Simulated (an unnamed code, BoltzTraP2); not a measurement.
# Li3SeF (invented, antiperovskite type): deformation potentials from strained cells

Wanted: volume and shear deformation potentials of Li3SeF (invented, antiperovskite type), with elastic constants from the same runs. The cell was relaxed beforehand at this level; its volume lies 37.6 % under that of the starting entry.

Calculated with the unnamed code; DFT PBEsol, scalar-relativistic, plane waves, PAW.

### Step 1. Set-up

Symmetry: Pm-3m, No. 221, cubic system. Conventional cell: a = 4.684 Å, b = 4.684 Å, c = 4.684 Å, α = 90.00°, β = 90.00°, γ = 90.00°. Nearest to F lie 12 Li at 3.31 Å. Nearest to Se lie 6 Li at 2.34 Å. Nearest to Li lie 2 Se at 2.34 Å. Farther neighbours and most contacts between anions are not listed.

### Step 2. Tighter thresholds

The runs that follow take small differences, which need a base closer to rest than an ordinary relaxation gives.

Contents of input.yaml:

```yaml
crystal:
  lattice:
    - [4.6837001709, 0.0, 0.0]
    - [0.0, 4.6837001709, 0.0]
    - [0.0, 0.0, 4.6837001709]
  atoms:
    - { symbol: F, position: [0.0, 0.0, 0.0] }
    - { symbol: Se, position: [0.5, 0.5, 0.5] }
    - { symbol: Li, position: [0.5, 0.5, 0.0] }
    - { symbol: Li, position: [0.5, 0.0, 0.5] }
    - { symbol: Li, position: [0.0, 0.5, 0.5] }
kpoints:
  mp_grid: { grid: [6, 6, 6] }
hamiltonian:
  xc: pbesol
scf:
  occupations: { method: fixed }
output:
  forces: true
  stress: true
  eigenvalues: true
  write_density: true
  write_potential: true
  elf: true
  volumetric_format: npy
relax:
  adjacent_minimum: "off"
  f_tol: 0.001
  max_steps: 60
  cell: { stress_tol: 0.01 }
```

Started as:

```
dft run input.yaml --threads 4 --pin off --max-ram 9216MiB --backend cpu --events-out ev --progress --plain --runs-dir out
```

Numbers of over 12 decimals in the logs are rounded to 6 here.

The program printed:

```text
Engine: dft, x86_64-unknown-linux-gnu
Pseudopotentials: kind: paw
Pseudopotential: F, paw, valence charge 7, recommended cutoff 420 eV (normal), F.paw
Pseudopotential: Se, paw, valence charge 16, recommended cutoff 420 eV (normal), Se.paw
Pseudopotential: Li, paw, valence charge 3, recommended cutoff 420 eV (normal), Li.paw
Functional definition: PBEsol
  exchange = pbesol_x
[...]
cell:  # Å, volume = 102.7466 Å³
    - [4.6837001709, 0.0, 0.0]
    - [0.0, 4.6837001709, 0.0]
    - [0.0, 0.0, 4.6837001709]
  atoms:
    - { symbol: F, position: [0.0, 0.0, 0.0] }
    - { symbol: Se, position: [0.5, 0.5, 0.5] }
    - { symbol: Li, position: [0.5, 0.5, 0.0] }
    - { symbol: Li, position: [0.5, 0.0, 0.5] }
    - { symbol: Li, position: [0.0, 0.5, 0.5] }
[key lines of the parts left out:]
SCF converged after 8 iterations
Free energy (F): -6837.459450 eV
Fermi energy:    0.066235 eV
P = ⅓ Tr σ = 0.0012 GPa (0.012 kbar)
```

Elapsed: 0.7 s, on 4 threads of AMD EPYC 9R45, shared host; peak memory 0.49 GiB; 2.2 s of CPU time.

Little changed from the start: no atom moved by 0.005 Å and no cell edge by 0.1 %.

Numbers from this step:

| Quantity | Value |
| --- | --- |
| free energy | -6837.4595 eV |
| pressure | 0.001164 GPa |
| energy per atom | -1367.4919 eV |
| volume per atom | 20.55 Å³ |
| VBM k | 0, -0.5, -0.5 |
| CBM k | 0, 0, 0 |
| gap on the ground-state mesh | 3.401 eV |
| direct gap on the ground-state mesh | 3.527 eV |

### Step 3. Effective masses

Central differences along 13 directions give the curvature at each extremum. Two step lengths are used, which the caption names.

input.yaml, the sections that differ from step 2:

```yaml
scf:
  occupations: { method: gaussian, width: 0.01 }
  n_extra_bands: 11
output:
  eigenvalues: true
  eigenstates:
    kpoints:
      - [0.0, 0.0, 0.0]
      - [0.005963472, 0.0, 0.0]
      - [0.0, 0.005963472, 0.0]
      - [0.0, 0.0, 0.005963472]
      - [0.004216812, 0.004216812, 0.0]
      - [0.004216812, -0.004216812, 0.0]
      - [0.004216812, 0.0, 0.004216812]
      - [0.004216812, 0.0, -0.004216812]
      [... 151 more points cut here ...]
checkpoint:
  read: start.run
  write: ck
  compress: false
  write_wavefunctions: false
  write_every: 100000
# crystal, kpoints, hamiltonian: as in step 2
# relax: removed
```

The program printed:

```text
Warning: checkpoint.read: basis.xc_grid differs: saved 2, current 1 (points along each axis for each point of the dense box; where the key is left out runs that use forces, runs that use the stress, dielectric runs by a finite field, finite-displacement phonons, runs of phonons.displacement_patterns under a GGA or a meta-GGA, phonons by method: dfpt, dielectric runs by the response, runs on support functions, runs on [...]
[...]
--- Band table (eV; the first three rows and the last of 20) ---
  k-point 0: bands = [... 12 lower, -1.3149, -0.0590, -0.0590, -0.0590, 3.4677, 7.0698, 7.0698, 9.3559, ... 7 higher]
  k-point 1: bands = [... 12 lower, -1.2576, -0.1625, -0.0917, -0.0917, 3.8512, 6.9886, 7.1642, 8.4379, ... 7 higher]
  k-point 2: bands = [... 12 lower, -1.1263, -0.3400, -0.1738, -0.1738, 4.7830, 6.6814, 7.4265, 7.4745, ... 7 higher]
  k-point 19: bands = [... 12 lower, -0.8454, -0.4521, -0.4521, -0.4521, 4.8241, 4.8241, 4.8241, 9.5338, ... 7 higher]
[key lines of the parts left out:]
SCF converged after 2 iterations
Free energy (F): -6837.459536 eV
Fermi energy:    1.767003 eV
```

It took 1.1 s on 4 threads; peak memory 0.53 GiB.

Numbers from this step:

* gap: 3.401 eV
* least direct gap at the extrema: 3.527 eV

Principal masses from central differences at 0.008 and 0.03 1/Å; none where several bands meet, where no mass tensor could be fitted or where the gap at the point is too small for a parabola. Band extrema:

```csv
band,point,k1,k2,k3,valleys in the zone,degeneracy,E - E_VBM (eV),direct gap there (eV),m1 (m_e),m2 (m_e),m3 (m_e),DOS mass of one valley (m_e),conductivity mass (m_e),non-parabolicity (1/eV)
conduction,Γ,0,0,0,1,1,3.401,3.527,0.468,0.468,0.468,0.468,0.468,-
conduction,M,0,-0.5,-0.5,3,1,3.834,3.834,0.461,0.461,0.843,0.564,0.543,-
valence,M,0,-0.5,-0.5,3,2,0,3.834,-,-,-,-,-,-
```

The refined gap is 3.401 eV, within a few meV of the value on the ground-state mesh.

### Step 4. Strained cell: uniform, +0.5 %

Uniform scaling of the cell gives the volume potentials and the stiffness against it.

The cell differs from the one that the last finished run ended in (a 4.684 → 4.707 Å, b 4.684 → 4.707 Å, c 4.684 → 4.707 Å).

Contents of input.yaml:

```yaml
crystal:
  lattice:
    - [4.7071186718, 0.0, 0.0]
    - [0.0, 4.7071186718, 0.0]
    - [0.0, 0.0, 4.7071186718]
  atoms:
    - { symbol: F, position: [0.0, 0.0, 0.0] }
    - { symbol: Se, position: [0.5, 0.5, 0.5] }
    - { symbol: Li, position: [0.5, 0.5, 0.0] }
    - { symbol: Li, position: [0.5, 0.0, 0.5] }
    - { symbol: Li, position: [0.0, 0.5, 0.5] }
kpoints:
  mp_grid: { grid: [4, 4, 4] }
hamiltonian:
  xc: pbesol
scf:
  occupations: { method: gaussian, width: 0.01 }
  n_extra_bands: 8
output:
  forces: true
  stress: true
  eigenvalues: true
  eigenstates:
    kpoints:
      - [0.0, 0.0, 0.0]
      - [0.0, 0.5, 0.5]
      - [0.5, 0.0, 0.5]
      - [0.5, 0.5, 0.0]
      - [0.0, 0.5, 0.5]
      - [0.5, 0.0, 0.5]
      - [0.5, 0.5, 0.0]
  write_potential: true
  volumetric_format: npy
```

The program printed:

```text
[...]
Crystal: 5 atoms, lattice volume = 104.295 Å³
Basis set: ecut = 420 eV, 2007 PW (Γ), exchange–correlation on 64×64×64 points (8 copies of the dense FFT grid, shifted against one another)
Bands: 24, of which v1, the nominal top of the filled ones, is band 16 counted from 1 (15 counted from 0)
Symmetry: 48 space group operations
[...]
k-points: 10 of 64
[...]
k-point 0: bands = [... 12 lower, -1.3672, -0.1153, -0.1153, -0.1153, 3.3605, 6.9476, 6.9476, 9.2083, ... 4 higher]
  k-point 1: bands = [... 12 lower, -1.2513, -0.3063, -0.1831, -0.1831, 4.1578, 6.7482, 7.1600, 7.7735, ... 4 higher]
  k-point 2: bands = [... 12 lower, -1.1096, -0.4641, -0.2761, -0.2761, 5.4719, 6.0655, 7.0320, 7.0320, ... 4 higher]
  k-point 9: bands = [... 12 lower, -0.9181, -0.4945, -0.4945, -0.4945, 4.7385, 4.7385, 4.7385, 9.3995, ... 4 higher]
[key lines of the parts left out:]
SCF converged after 7 iterations
Free energy (F): -6837.457798 eV
Fermi energy:    1.680921 eV
P = ⅓ Tr σ = -0.3489 GPa (-3.489 kbar)
```

Elapsed: 0.39 s, on 4 threads; peak memory 0.42 GiB; 1.1 s of CPU time.

A gap read on the k-mesh alone can miss the band edges.

From the run's Fermi level; bands 1 to 16 are filled. Levels at the listed points:

```csv
k1,k2,k3,band 14 (eV),band 15 (eV),band 16 (eV),band 17 (eV),band 18 (eV),band 19 (eV)
0,0,0,-1.796,-1.796,-1.796,1.68,5.267,5.267
0,0.5,0.5,-1.921,-1.68,-1.68,2.149,5.316,5.316
0.5,0,0.5,-1.921,-1.68,-1.68,2.149,5.316,5.316
0.5,0.5,0,-1.921,-1.68,-1.68,2.149,5.316,5.316
0,0.5,0.5,-1.921,-1.68,-1.68,2.149,5.316,5.316
0.5,0,0.5,-1.921,-1.68,-1.68,2.149,5.316,5.316
0.5,0.5,0,-1.921,-1.68,-1.68,2.149,5.316,5.316
```

The pressure is -0.35 GPa.

### Step 5. Strained cell: uniform, -0.5 %

The same strain reversed: the difference of the two runs gives the linear term.

The cell differs from the one that the last finished run ended in (a 4.707 → 4.660 Å, b 4.707 → 4.660 Å, c 4.707 → 4.660 Å).

Edit input.yaml of step 4 so:

```diff
@@ -2,5 +2,5 @@
   lattice:
-    - [4.7071186718, 0.0, 0.0]
-    - [0.0, 4.7071186718, 0.0]
-    - [0.0, 0.0, 4.7071186718]
+    - [4.66028167, 0.0, 0.0]
+    - [0.0, 4.66028167, 0.0]
+    - [0.0, 0.0, 4.66028167]
   atoms:
```

The program printed:

```text
[...]
Crystal: 5 atoms, lattice volume = 101.213 Å³
Basis set: ecut = 420 eV, 1935 PW (Γ), exchange–correlation on 64×64×64 points (8 copies of the dense FFT grid, shifted against one another)
Bands: 24, of which v1, the nominal top of the filled ones, is band 16 counted from 1 (15 counted from 0)
Symmetry: 48 space group operations
[...]
k-points: 10 of 64
[...]
k-point 0: bands = [... 12 lower, -1.2613, -0.0005, -0.0005, -0.0005, 3.5779, 7.1948, 7.1948, 9.5065, ... 4 higher]
  k-point 1: bands = [... 12 lower, -1.1378, -0.2027, -0.0743, -0.0743, 4.3956, 6.9983, 7.3993, 8.0023, ... 4 higher]
  k-point 2: bands = [... 12 lower, -0.9843, -0.3711, -0.1776, -0.1776, 5.7441, 6.3203, 7.2422, 7.2422, ... 4 higher]
  k-point 9: bands = [... 12 lower, -0.7706, -0.4080, -0.4080, -0.4080, 4.9122, 4.9122, 4.9122, 9.6703, ... 4 higher]
[key lines of the parts left out:]
SCF converged after 7 iterations
Free energy (F): -6837.457581 eV
Fermi energy:    1.855644 eV
P = ⅓ Tr σ = 0.3750 GPa (3.750 kbar)
```

Elapsed: 0.38 s, on 4 threads; peak memory 0.43 GiB.

From the run's Fermi level; bands 1 to 16 are filled. Levels at the listed points:

```csv
k1,k2,k3,band 14 (eV),band 15 (eV),band 16 (eV),band 17 (eV),band 18 (eV),band 19 (eV)
0,0,0,-1.856,-1.856,-1.856,1.722,5.339,5.339
0,0.5,0.5,-1.995,-1.722,-1.722,2.117,5.342,5.342
0.5,0,0.5,-1.995,-1.722,-1.722,2.117,5.342,5.342
0.5,0.5,0,-1.995,-1.722,-1.722,2.117,5.342,5.342
0,0.5,0.5,-1.995,-1.722,-1.722,2.117,5.342,5.342
0.5,0,0.5,-1.995,-1.722,-1.722,2.117,5.342,5.342
0.5,0.5,0,-1.995,-1.722,-1.722,2.117,5.342,5.342
```

The pressure is 0.38 GPa.

The run ends at a pressure of 0.38 GPa.

### Step 6. Strained cell: along z, +0.5 %

A stretch along z lowers the symmetry: it can split degenerate edges and shift valleys on the z axis against those on x and y.

The cell differs from the one that the last finished run ended in (a 4.660 → 4.684 Å, b 4.660 → 4.684 Å, c 4.660 → 4.707 Å).

Edit input.yaml of step 5 so:

```diff
@@ -2,5 +2,5 @@
   lattice:
-    - [4.66028167, 0.0, 0.0]
-    - [0.0, 4.66028167, 0.0]
-    - [0.0, 0.0, 4.66028167]
+    - [4.6837001709, 0.0, 0.0]
+    - [0.0, 4.6837001709, 0.0]
+    - [0.0, 0.0, 4.7071186718]
   atoms:
```

The program printed:

```text
[...]
Crystal: 5 atoms, lattice volume = 103.260 Å³
Basis set: ecut = 420 eV, 2007 PW (Γ), exchange–correlation on 64×64×64 points (8 copies of the dense FFT grid, shifted against one another)
Bands: 24, of which v1, the nominal top of the filled ones, is band 16 counted from 1 (15 counted from 0)
Symmetry: 16 space group operations
[...]
k-points: 18 of 64
[...]
k-point 0: bands = [... 12 lower, -1.3314, -0.0788, -0.0788, -0.0761, 3.4319, 7.0038, 7.0545, 9.2951, ... 4 higher]
  k-point 1: bands = [... 12 lower, -1.2154, -0.2709, -0.1481, -0.1481, 4.2333, 6.8167, 7.2625, 7.8636, ... 4 higher]
  k-point 2: bands = [... 12 lower, -1.0731, -0.4325, -0.2435, -0.2435, 5.5503, 6.1523, 7.1242, 7.1242, ... 4 higher]
  k-point 17: bands = [... 12 lower, -0.8656, -0.4671, -0.4671, -0.4648, 4.7730, 4.8069, 4.8069, 9.4705, ... 4 higher]
[key lines of the parts left out:]
SCF converged after 7 iterations
Free energy (F): -6837.458885 eV
Fermi energy:    1.738864 eV
P = ⅓ Tr σ = -0.1168 GPa (-1.168 kbar)
```

Wall time 0.46 s (4 threads); peak memory 0.46 GiB.

From the run's Fermi level; bands 1 to 16 are filled. Levels at the listed points:

```csv
k1,k2,k3,band 14 (eV),band 15 (eV),band 16 (eV),band 17 (eV),band 18 (eV),band 19 (eV)
0,0,0,-1.818,-1.818,-1.815,1.693,5.265,5.316
0,0.5,0.5,-1.945,-1.694,-1.693,2.144,5.323,5.348
0.5,0,0.5,-1.945,-1.694,-1.693,2.144,5.323,5.348
0.5,0.5,0,-1.947,-1.697,-1.697,2.127,5.302,5.302
0,0.5,0.5,-1.945,-1.694,-1.693,2.144,5.323,5.348
0.5,0,0.5,-1.945,-1.694,-1.693,2.144,5.323,5.348
0.5,0.5,0,-1.947,-1.697,-1.697,2.127,5.302,5.302
```

At this level the gap is 3.39 eV on the k-mesh of the self-consistent run, which can miss the band edges.

### Step 7. Strained cell: along z, -0.5 %

The same strain reversed: the difference of the two runs gives the linear term.

The cell differs from the one that the last finished run ended in (c 4.707 → 4.660 Å).

Edit input.yaml of step 6 so:

```diff
@@ -4,3 +4,3 @@
     - [0.0, 4.6837001709, 0.0]
-    - [0.0, 0.0, 4.7071186718]
+    - [0.0, 0.0, 4.66028167]
   atoms:
```

The program printed:

```text
[...]
Crystal: 5 atoms, lattice volume = 102.233 Å³
Basis set: ecut = 420 eV, 1983 PW (Γ), exchange–correlation on 64×64×64 points (8 copies of the dense FFT grid, shifted against one another)
Bands: 24, of which v1, the nominal top of the filled ones, is band 16 counted from 1 (15 counted from 0)
Symmetry: 16 space group operations
[...]
k-points: 18 of 64
[...]
k-point 0: bands = [... 12 lower, -1.2948, -0.0413, -0.0388, -0.0388, 3.5042, 7.0856, 7.1372, 9.4001, ... 4 higher]
  k-point 1: bands = [... 12 lower, -1.1750, -0.2395, -0.1106, -0.1106, 4.3177, 6.9279, 7.2949, 7.9104, ... 4 higher]
  k-point 2: bands = [... 12 lower, -1.0221, -0.4038, -0.2115, -0.2115, 5.6635, 6.2308, 7.1481, 7.1481, ... 4 higher]
  k-point 17: bands = [... 12 lower, -0.8185, -0.4392, -0.4370, -0.4370, 4.8418, 4.8418, 4.8762, 9.5621, ... 4 higher]
[key lines of the parts left out:]
SCF converged after 7 iterations
Free energy (F): -6837.458842 eV
Fermi energy:    1.797352 eV
P = ⅓ Tr σ = 0.1247 GPa (1.247 kbar)
```

Elapsed: 0.46 s, on 4 threads; peak memory 0.45 GiB.

From the run's Fermi level; bands 1 to 16 are filled. Levels at the listed points:

```csv
k1,k2,k3,band 14 (eV),band 15 (eV),band 16 (eV),band 17 (eV),band 18 (eV),band 19 (eV)
0,0,0,-1.839,-1.836,-1.836,1.707,5.288,5.34
0,0.5,0.5,-1.971,-1.71,-1.71,2.121,5.309,5.334
0.5,0,0.5,-1.971,-1.71,-1.71,2.121,5.309,5.334
0.5,0.5,0,-1.969,-1.707,-1.707,2.139,5.356,5.356
0,0.5,0.5,-1.971,-1.71,-1.71,2.121,5.309,5.334
0.5,0,0.5,-1.971,-1.71,-1.71,2.121,5.309,5.334
0.5,0.5,0,-1.969,-1.707,-1.707,2.139,5.356,5.356
```

The run ends at a pressure of 0.12 GPa.

### Step 8. Strained cell: shear along [111], +0.5 %

A shear along [111] gives the trigonal potential and C44.

The cell differs from the one that the last finished run ended in (c 4.660 → 4.684 Å, α 90.0 → 89.4°, β 90.0 → 89.4°, γ 90.0 → 89.4°).

Edit input.yaml of step 7 so:

```diff
@@ -2,5 +2,5 @@
   lattice:
-    - [4.6837001709, 0.0, 0.0]
-    - [0.0, 4.6837001709, 0.0]
-    - [0.0, 0.0, 4.66028167]
+    - [4.6837001709, 0.0234185009, 0.0234185009]
+    - [0.0234185009, 4.6837001709, 0.0234185009]
+    - [0.0234185009, 0.0234185009, 4.6837001709]
   atoms:
```

The program printed:

```text
[...]
Crystal: 5 atoms, lattice volume = 102.739 Å³
Basis set: ecut = 420 eV, 1995 PW (Γ), exchange–correlation on 64×64×64 points (8 copies of the dense FFT grid, shifted against one another)
Bands: 24, of which v1, the nominal top of the filled ones, is band 16 counted from 1 (15 counted from 0)
Symmetry: 12 space group operations
[...]
k-points: 13 of 64
[...]
k-point 0: bands = [... 12 lower, -1.3071, -0.0728, -0.0509, -0.0509, 3.4682, 7.0712, 7.0712, 9.2415, ... 4 higher]
  k-point 1: bands = [... 12 lower, -1.1849, -0.2550, -0.1320, -0.1257, 4.2757, 6.8709, 7.2800, 7.8700, ... 4 higher]
  k-point 2: bands = [... 12 lower, -1.0328, -0.4179, -0.2302, -0.2244, 5.6053, 6.1919, 7.1187, 7.1564, ... 4 higher]
  k-point 12: bands = [... 12 lower, -0.8291, -0.4521, -0.4515, -0.4515, 4.7572, 4.8594, 4.8594, 9.5329, ... 4 higher]
[key lines of the parts left out:]
SCF converged after 7 iterations
Free energy (F): -6837.459102 eV
Fermi energy:    1.771473 eV
P = ⅓ Tr σ = 0.0009 GPa (0.009 kbar)
```

It took 0.42 s on 4 threads; peak memory 0.44 GiB.

(Part 1 of 2 ends here.)

[Launcher and loader lines and one remark on files are left out of these logs.]

[Logs are printed without paths, hosts, clocks, repeated set-up lines and the standing remarks that a program may print on its own settings, such as how far it seeks lower states.]

[Hosts, paths, dates, database ids (printed as entryN), source tags and the programs' standing remarks are cut or masked in the printed files.]
